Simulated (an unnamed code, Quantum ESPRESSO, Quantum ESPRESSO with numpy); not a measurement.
# ZnH2 (invented, CdI2 type): band edges in two programs

Aim: do two plane-wave programs agree on the gap, masses and deformation potentials of ZnH2 (invented, CdI2 type)?

Method: DFT PBEsol, scalar-relativistic, plane waves, GBRV ultrasoft pseudopotentials, in the first sound run; inputs show where later runs differ, in Quantum ESPRESSO 7.5 and the unnamed code.

Most raw output is cut from this account.

### 1. The structure

Symmetry: P-3m1, No. 164, trigonal system. The conventional cell has a = 2.739 Å, b = 2.739 Å, c = 4.262 Å, α = 90.00°, β = 90.00°, γ = 120.00°. Zn has 6 H at 1.86 Å nearest. Nearest to H lie 3 Zn at 1.86 Å. Farther neighbours are not listed.

### 2. Ground state, Quantum ESPRESSO

The self-consistent density of the unstrained cell, on which its band runs build.

Input file scf.in:

```
 &control
    calculation='scf',
    prefix='x',
    outdir='./tmp',
    pseudo_dir='./pseudo',
    tprnfor=.true.,
    tstress=.true.,
 /
 &system
    ibrav=0,
    nat=3,
    ntyp=2,
    ecutwfc=45.0,
    ecutrho=270.0,
    occupations='fixed',
    nbnd=13,
 /
 &electrons
    conv_thr=1.0d-12,
    mixing_beta=0.7,
    electron_maxstep=100,
 /
ATOMIC_SPECIES
 Zn     65.3800  Zn.upf
 H       1.0080  H.upf
CELL_PARAMETERS angstrom
     2.738822204    0.000000000    0.000000000
    -1.369411102    2.371889605    0.000000000
     0.000000000    0.000000000    4.262202434
ATOMIC_POSITIONS crystal
 Zn     0.000000000   0.000000000   0.000000000
 H      0.333333333   0.666666667   0.231082425
 H      0.666666667   0.333333333   0.768917575
K_POINTS automatic
 9 9 6 0 0 0
```

The run is started by

```console
> OMP_NUM_THREADS=1 mpirun -n 4 pw.x -nk 4 -in scf.in > scf.out
```

This step gave:

```
free energy                  : -6305.9924 eV
energy per atom              : -2101.9975 eV
volume per atom              : 9.229 Å³
pressure                     : -0.3563 GPa
gap on the ground-state mesh : 1.725 eV
```

At this level the gap is 1.72 eV on the k-mesh of the self-consistent run, which can miss the band edges.

### 3. Bands over the whole zone, Quantum ESPRESSO

Transport needs the bands over the whole zone. They are solved at fixed density on 18×18×10 points, with empty bands.

nscf.in, as its differences from scf.in of step 2:

```diff
@@ -1,3 +1,4 @@
  &control
-    calculation='scf',
+  verbosity = 'high'
+    calculation='nscf',
     prefix='x',
@@ -5,6 +6,5 @@
     pseudo_dir='./pseudo',
-    tprnfor=.true.,
-    tstress=.true.,
  /
  &system
+  nbnd = 20
     ibrav=0,
@@ -15,5 +15,6 @@
     occupations='fixed',
-    nbnd=13,
  /
  &electrons
+  diago_full_acc = .true.
+  diago_thr_init = 1.0d-9
     conv_thr=1.0d-12,
@@ -34,2 +35,2 @@
 K_POINTS automatic
- 9 9 6 0 0 0
+ 18 18 10 0 0 0
```

The run is started by

```console
> OMP_NUM_THREADS=1 mpirun -n 4 pw.x -nk 4 -in nscf.in > nscf.out
```

Numbers from this step:

```yaml
gap_on_the_band_mesh: 1.725 eV
```

### 4. Effective masses, Quantum ESPRESSO

The curvature is taken from levels at small steps around each extremum, in 13 directions and at two step lengths.

bands.in, as its differences from nscf.in of step 3:

```diff
@@ -2,3 +2,3 @@
   verbosity = 'high'
-    calculation='nscf',
+    calculation='bands',
     prefix='x',
@@ -34,3 +34,12 @@
  H      0.666666667   0.333333333   0.768917575
-K_POINTS automatic
- 18 18 10 0 0 0
+K_POINTS crystal
+ 159
+   0.333333333  0.333333333  0.000000000 1
+   0.350769217  0.324615392  0.000000000 1
+   0.333333333  0.348433252  0.000000000 1
+   0.333333333  0.333333333  0.027134023 1
+   0.345662365  0.337846072  0.000000000 1
+   0.345662365  0.316491563  0.000000000 1
+   0.345662365  0.327168818  0.019186652 1
+   0.345662365  0.327168818 -0.019186652 1
+      [... 151 more points cut here ...]
```

The run is started by

```console
> OMP_NUM_THREADS=1 mpirun -n 4 pw.x -nk 4 -in bands.in > bands.out
```

Numbers from this step:

```
gap                             : 1.686 eV
least direct gap at the extrema : 3.163 eV
```

Principal masses from central differences at 0.008 and 0.03 1/Å; none where several bands meet, where no mass tensor could be fitted or where the gap at the point is too small for a parabola; 0.04 and 0.08 1/Å away from Γ, extrapolated to zero step, since the plane-wave count jumps with k. Band extrema:

```tsv
band	point	k1	k2	k3	valleys in the zone	degeneracy	E - E_VBM (eV)	direct gap there (eV)	m1 (m_e)	m2 (m_e)	m3 (m_e)	DOS mass of one valley (m_e)	conductivity mass (m_e)	non-parabolicity (1/eV)
conduction	K	0.3333	0.3333	0	2	1	1.686	3.374	0.214	0.214	1.54	0.414	0.301	-
conduction	(0,0.44,-0.42)	0	0.4405	-0.418	6	1	2.258	3.163	0.132	0.758	1.11	0.481	0.306	-
valence	Γ-K 0.70	0.2348	0.2348	0	6	1	0	3.985	0.32	0.569	1.14	0.593	0.521	-
```

Cartesian directions of the cell. Directional masses, by row:

```tsv
band	point	branch from the edge	offset from the edge (eV)	m along 100 (m_e)	m along 010 (m_e)	m along 001 (m_e)	m along 110 (m_e)	m along 101 (m_e)	m along 011 (m_e)	m along 111 (m_e)
conduction	K	1	0	0.214	0.214	1.54	0.214	0.376	0.376	0.301
conduction	(0,0.44,-0.42)	1	0	1.11	0.135	0.671	0.241	0.838	0.183	0.253
valence	Γ-K 0.70	1	0	0.502	0.364	0.985	0.331	0.818	0.49	0.44
```

The refined gap is 1.686 eV, 39 meV under the value on the ground-state mesh, which misses an extremum.

### 5. Transport from the interpolated bands, Quantum ESPRESSO

Boltzmann transport with one relaxation time: doping only moves the chemical potential, and τ drops out of the Seebeck and Hall coefficients.

This step: DFT PBEsol, scalar-relativistic, plane waves, GBRV ultrasoft pseudopotentials (Quantum ESPRESSO with numpy post-processing).

Numbers from this step:

* hole density-of-states mass at 300 K: 2.05 m_e, all valleys
* electron density-of-states mass at 300 K: 0.677 m_e, all valleys; rough where light
* gap used: 1.686 eV

Mean of the diagonal. Seebeck coefficient against n-type doping:

```tsv
n-type doping (cm^-3)	300 K (μV/K)	600 K (μV/K)	900 K (μV/K)
1.0e17	-638	-728	-781
1.0e18	-440	-530	-585
3.0e18	-347	-436	-491
1.0e19	-247	-334	-388
3.0e19	-	-243	-296
1.0e20	-	-152	-200
3.0e20	-	-86.6	-127
1.0e21	-25.8	-54.8	-88.5
```

Mean of the diagonal. Table of Seebeck coefficient by p-type doping:

```tsv
p-type doping (cm^-3)	300 K (μV/K)	600 K (μV/K)	900 K (μV/K)
1.0e17	787	883	941
1.0e18	588	684	747
3.0e18	494	590	652
1.0e19	391	486	549
3.0e19	298	393	454
1.0e20	202	292	352
3.0e20	125	205	263
1.0e21	66.3	126	175
```

Settings: bands on 18×18×10 points, 1863 star functions (5 a point), sums on 96×96×55; no shift of the gap.

### 6. Deformation potentials, Quantum ESPRESSO

Levels of different cells share no zero. Differences between bands need none; single edges are taken against the potential at the nuclei and a deep semicore band.

This step gave:

- modulus for uniform scaling (Voigt): 42.7 GPa
- conduction volume potential: -4.552 eV, from the deepest semicore band
- valence volume potential: -2.498 eV, from the deepest semicore band
- longitudinal constants: 120.7, 120.7, 17.6 GPa, along x, y and z of the run's Cartesian frame, ions relaxed
- effective acoustic potentials: 6.06, 2.99 eV, electrons and holes, as the scattering model takes them: the volume part, with a shear part where a uniaxial potential or b and d were obtained; below cubic symmetry the r.m.s. over the strain directions that were run, each counted once
- bulk modulus: 14.8 GPa
- volume deformation potential of the gap: -2.054 eV, dE_gap/dlnV
- pressure coefficient of the gap: -198.4 meV/GPa

Central differences at +-0.01; hydro per unit volume strain; mean over a degenerate set; potential at the nuclei: smooth potential under a Gaussian of 0.2 Å, mean over atoms; neither reference gives absolute potentials. Deformation, by row:

```tsv
strain	band	point	kx (Å⁻¹)	ky (Å⁻¹)	kz (Å⁻¹)	dE/d(strain), from the electrostatic potential at the nuclei (eV)	the same from the deepest semicore band (eV)	lowest branch less the mean (eV)	highest branch less the mean (eV)
hydro	conduction	K	0.765	-1.325	0	-4.47	-4.552	-	-
hydro	conduction	(0,0.44,-0.42)	-1.011	0.584	0.616	-0.816	-0.899	-	-
hydro	valence	Γ-K 0.70	-1.077	0	0	-2.416	-2.498	-	-
xx	conduction	K	0.765	-1.325	0	-7.991	-8.149	-	-
xx	conduction	(0,0.44,-0.42)	-1.011	0.584	0.616	-5.384	-5.541	-	-
xx	conduction	(0,0.44,-0.42)	0	-1.167	0.616	3.544	3.387	-	-
xx	valence	Γ-K 0.70	-1.077	0	0	-6.221	-6.378	-	-
xx	valence	Γ-K 0.70	-0.539	-0.933	0	-0.853	-1.01	-	-
zz	conduction	K	0.765	-1.325	0	2.574	2.637	-	-
zz	conduction	(0,0.44,-0.42)	-1.011	0.584	0.616	2.387	2.449	-	-
zz	valence	Γ-K 0.70	-1.077	0	0	-1.956	-1.893	-	-
```

One per cent more volume, by uniform scaling, moves the gap of 1.69 eV by -21 meV.

### 7. Zone-centre phonons and dielectric response, Quantum ESPRESSO

Polar scattering is set by the two dielectric constants and the longitudinal optical modes, which linear response at the zone centre gives.

This step: DFT PBEsol, scalar-relativistic, plane waves, GBRV ultrasoft pseudopotentials (Quantum ESPRESSO 7.5).

Input file ph.in:

```
phonons
 &inputph
    prefix='x',
    outdir='./tmp',
    fildyn='g.dyn',
    tr2_ph=1.0d-16,
    epsil=.true.,
 /
0.000000000 0.000000000 0.000000000
```

scf.in is that of step 2.

The run is started by

```console
> OMP_NUM_THREADS=1 mpirun -n 4 ph.x -nk 4 -in ph.in > ph.out
```

ε∞:

```
9.15 0.00 0.00
0.00 9.15 0.00
0.00 0.00 3.97
```

Born charge (rows field, columns displacement), before the sum rule (e), principal values of the symmetric part by kind of site:

```tsv
atom	atoms with these values	low	middle	high	mean
Zn1	1	0.73	2.47	2.47	1.89
H2	2	-1.24	-1.24	-0.37	-0.95
```

In full for H2:

```
-1.24  0.00  0.00
 0.00 -1.24  0.00
 0.00  0.00 -0.37
```

Normalised displacements of the dynamical-matrix file; no sum rule. Modes at Γ, with each element's share of the kinetic energy (negative means imaginary):

```tsv
mode	frequency (cm⁻¹)	symmetry	Zn %	H %
1	-22.1	A_2u L_2' I	97	3
2	-20.1	E_u L_3' I	97	3
3	-20.1	E_u L_3' I	97	3
4	419.5	E_u L_3' I	3	97
5	419.5	E_u L_3' I	3	97
6	931.4	A_2u L_2' I	3	97
7	989.3	E_g L_3 R	0	100
8	989.3	E_g L_3 R	0	100
9	1138.8	A_1g L_1 R	0	100
```

Displacements in mode 1 (-22.1 cm⁻¹), the largest set to 1:
```
Zn1 0.00 0.00 1.00
H2  0.00 0.00 1.00
H3  0.00 0.00 1.00
```

Displacements in mode 9 (1138.8 cm⁻¹), the largest set to 1:
```
Zn1  0.00  0.00  0.00
H2   0.00  0.00 -1.00
H3   0.00  0.00  1.00
```

The three lowest modes stand at up to 22 cm⁻¹ in size, where pure translations would give zero.

### 8. Modes, infrared intensities and the static constant, Quantum ESPRESSO

The dynamical matrix is diagonalised with the sum rule, and the modes' dipoles give the ionic part of the static constant.

Input file dynmat.in:

```
 &input
    fildyn='g.dyn',
    asr='simple',
    fileig='dynmat.eig',
    lperm=.true.,
 /
```

The run is started by

```console
> dynmat.x -in dynmat.in > dynmat.out
```

Unit eigenvectors of the mass-weighted matrix after the sum rule; no LO-TO term. The modes at Γ (shares of kinetic energy by element, %):

```tsv
mode	frequency (cm⁻¹)	symmetry	Zn %	H %
1	0.0	A_2u L_2' I	97	3
2	0.0	E_u L_3' I	97	3
3	0.0	E_u L_3' I	97	3
4	418.5	E_u L_3' I	3	97
5	418.5	E_u L_3' I	3	97
6	931.4	A_2u L_2' I	3	97
7	988.9	E_g L_3 R	0	100
8	988.9	E_g L_3 R	0	100
9	1138.8	A_1g L_1 R	0	100
```

Displacements in mode 5 (418.5 cm⁻¹), the largest set to 1:
```
Zn1 -0.01 -0.03  0.00
H2   0.47  1.00  0.00
H3   0.47  1.00  0.00
```

Displacements in mode 6 (931.4 cm⁻¹), the largest set to 1:
```
Zn1  0.00  0.00 -0.03
H2   0.00  0.00  1.00
H3   0.00  0.00  1.00
```

Each mode apart, no LO-TO term. Infrared lines, with heights relative to the strongest:

```tsv
position (cm⁻¹)	lines merged	label	IR intensity, relative
419	2	E_u L_3' I	100
931	1	A_2u L_2' I	4.4
989	2	E_g L_3 R	0.0
1139	1	A_1g L_1 R	0.0
```

ε₀ (ions relaxed, fixed cell):

```
40.92  0.00  0.00
 0.00 40.92  0.00
 0.00  0.00  4.54
```

The highest mode in this list at Γ, 1138.8 cm⁻¹, is mostly motion of H (100 % of the kinetic energy). The infrared spectrum is led by the line at 419 cm⁻¹ (E_u L_3' I).

### 9. Bands over the whole zone, the unnamed code

This step: DFT PBEsol, scalar-relativistic, plane waves, PAW (unnamed code).

Input file input.yaml:

```yaml
crystal:
  lattice:
    - [2.7388222039, 0.0, 0.0]
    - [-1.369411102, 2.3718896051, 0.0]
    - [0.0, 0.0, 4.262202434]
  atoms:
    - { symbol: Zn, position: [0.0, 0.0, 0.0] }
    - { symbol: H, position: [0.3333333333, 0.6666666667, 0.230572141] }
    - { symbol: H, position: [0.6666666667, 0.3333333333, 0.769427859] }
kpoints:
  mp_grid: { grid: [12, 12, 6] }
  band_path:
    path:
      - [[0.0, 0.0, 0.0], [0.5, 0.0, 0.0], [0.33333333, 0.33333333, 0.0], [0.0, 0.0, 0.0], [0.0, 0.0, 0.5], [0.5, 0.0, 0.5], [0.33333333, 0.33333333, 0.5], [0.0, 0.0, 0.5]]
      - [[0.5, 0.0, 0.5], [0.5, 0.0, 0.0]]
      - [[0.33333333, 0.33333333, 0.5], [0.33333333, 0.33333333, 0.0]]
    npoints: 8
hamiltonian:
  xc: pbesol
scf:
  occupations: { method: gaussian, width: 0.01 }
  n_extra_bands: 9
output:
  eigenvalues: true
  boltztrap: { nscf_kmesh: [18, 18, 10] }
checkpoint:
  read: start.run
  write: ck
  compress: false
  write_wavefunctions: false
  write_every: 100000
```

The run is started by

```console
> dft run input.yaml --threads 4 --pin off --max-ram 9216MiB --backend cpu --events-out ev --progress --plain --runs-dir out
```

Run time: 2 s. Hardware: 4 threads; peak memory 0.36 GiB.

Numbers from this step:

```yaml
free_energy: -3311.4039 eV
energy_per_atom: -1103.8013 eV
gap_on_the_ground_state_mesh: 1.748 eV
direct_gap_on_the_ground_state_mesh: 3.177 eV
```

Electronic bands along the path, in eV, zero at the Fermi level of the run; v1 is the highest filled band, c1 the lowest empty one:

```tsv
point	v2	v1	c1	c2	c3	c4
Γ	-7.04	-4.12	3.17	12.87	14.25	16.69
halfway	-7.09	-2.16	4.52	5.93	9.83	12.05
M	-5.51	-2.25	3.46	4.56	8.42	9.96
halfway	-4.43	-2.05	2.67	5.25	6.99	8.86
K	-2.50	-2.50	0.87	6.72	6.72	7.67
halfway	-6.92	-1.69	4.98	6.25	6.39	11.84
Γ	-7.04	-4.12	3.17	12.87	14.25	16.69
halfway	-7.04	-5.19	5.22	12.50	13.89	16.90
A	-7.04	-6.21	8.98	9.63	14.15	16.73
halfway	-7.07	-3.98	5.97	7.81	11.32	12.56
L	-5.10	-1.87	1.91	2.15	10.43	11.60
halfway	-4.06	-1.73	2.05	2.82	6.16	8.68
H	-2.20	-2.20	1.64	4.60	4.60	4.82
halfway	-6.77	-3.44	5.97	6.47	9.15	11.52
A	-7.04	-6.21	8.98	9.63	14.15	16.73
jump to L	-5.10	-1.87	1.91	2.15	10.43	11.60
halfway	-5.31	-2.08	2.49	3.29	9.83	10.18
M	-5.51	-2.25	3.46	4.56	8.42	9.96
jump to H	-2.20	-2.20	1.64	4.60	4.60	4.82
halfway	-2.36	-2.36	1.19	5.46	5.46	6.09
K	-2.50	-2.50	0.87	6.72	6.72	7.67
```

The path shows an indirect gap of 1.75 eV (valence top between K and Γ, conduction bottom at K). The least direct gap is 2.92 eV.

### 10. Effective masses, the unnamed code

input.yaml, the sections that differ from step 9:

```yaml
kpoints:
  mp_grid: { grid: [12, 12, 6] }
output:
  eigenvalues: true
  eigenstates:
    kpoints:
      - [0.333333333, 0.333333333, 0.0]
      - [0.33682051, 0.331589745, 0.0]
      - [0.333333333, 0.336353317, 0.0]
      - [0.333333333, 0.333333333, 0.005426805]
      - [0.33579914, 0.334235881, 0.0]
      - [0.33579914, 0.329964979, 0.0]
      - [0.33579914, 0.33210043, 0.00383733]
      - [0.33579914, 0.33210043, -0.00383733]
      [... 151 more points cut here ...]
# crystal, hamiltonian, scf, checkpoint: as in step 9
```

The job ended after 1.3 s (4 threads; peak memory 0.36 GiB; 4.1 s of CPU time).

Numbers from this step:

```yaml
gap: 1.690 eV
least_direct_gap_at_the_extrema: 3.166 eV
```

Principal masses from central differences at 0.008 and 0.03 1/Å; none where several bands meet, where no mass tensor could be fitted or where the gap at the point is too small for a parabola. Band extrema:

```tsv
band	point	k1	k2	k3	valleys in the zone	degeneracy	E - E_VBM (eV)	direct gap there (eV)	m1 (m_e)	m2 (m_e)	m3 (m_e)	DOS mass of one valley (m_e)	conductivity mass (m_e)	non-parabolicity (1/eV)
conduction	K	0.3333	0.3333	0	2	1	1.69	3.379	0.215	0.215	1.54	0.414	0.301	-
conduction	(0,0.44,-0.42)	0	0.4403	-0.4179	6	1	2.263	3.166	0.133	0.761	1.12	0.483	0.308	-
valence	Γ-K 0.70	0.2347	0.2347	0	6	1	0	3.992	0.31	0.539	1.15	0.577	0.504	-
```

Cartesian directions of the cell. Directional masses, by row:

```tsv
band	point	branch from the edge	offset from the edge (eV)	m along 100 (m_e)	m along 010 (m_e)	m along 001 (m_e)	m along 110 (m_e)	m along 101 (m_e)	m along 011 (m_e)	m along 111 (m_e)
conduction	K	1	0	0.215	0.215	1.54	0.215	0.377	0.377	0.301
conduction	(0,0.44,-0.42)	1	0	1.12	0.136	0.674	0.242	0.841	0.184	0.255
valence	Γ-K 0.70	1	0	0.476	0.358	0.991	0.32	0.815	0.476	0.421
```

The refined gap is 1.690 eV, 58 meV under the value on the ground-state mesh, which misses an extremum.

(Part 1 of 2 ends here.)

[Launcher and loader lines and one remark on files are left out of these logs.]

[Logs are printed without paths, hosts, clocks, repeated set-up lines and the standing remarks that a program may print on its own settings, such as how far it seeks lower states.]

[Hosts, paths, dates, database ids (printed as entryN), source tags and the programs' standing remarks are cut or masked in the printed files.]
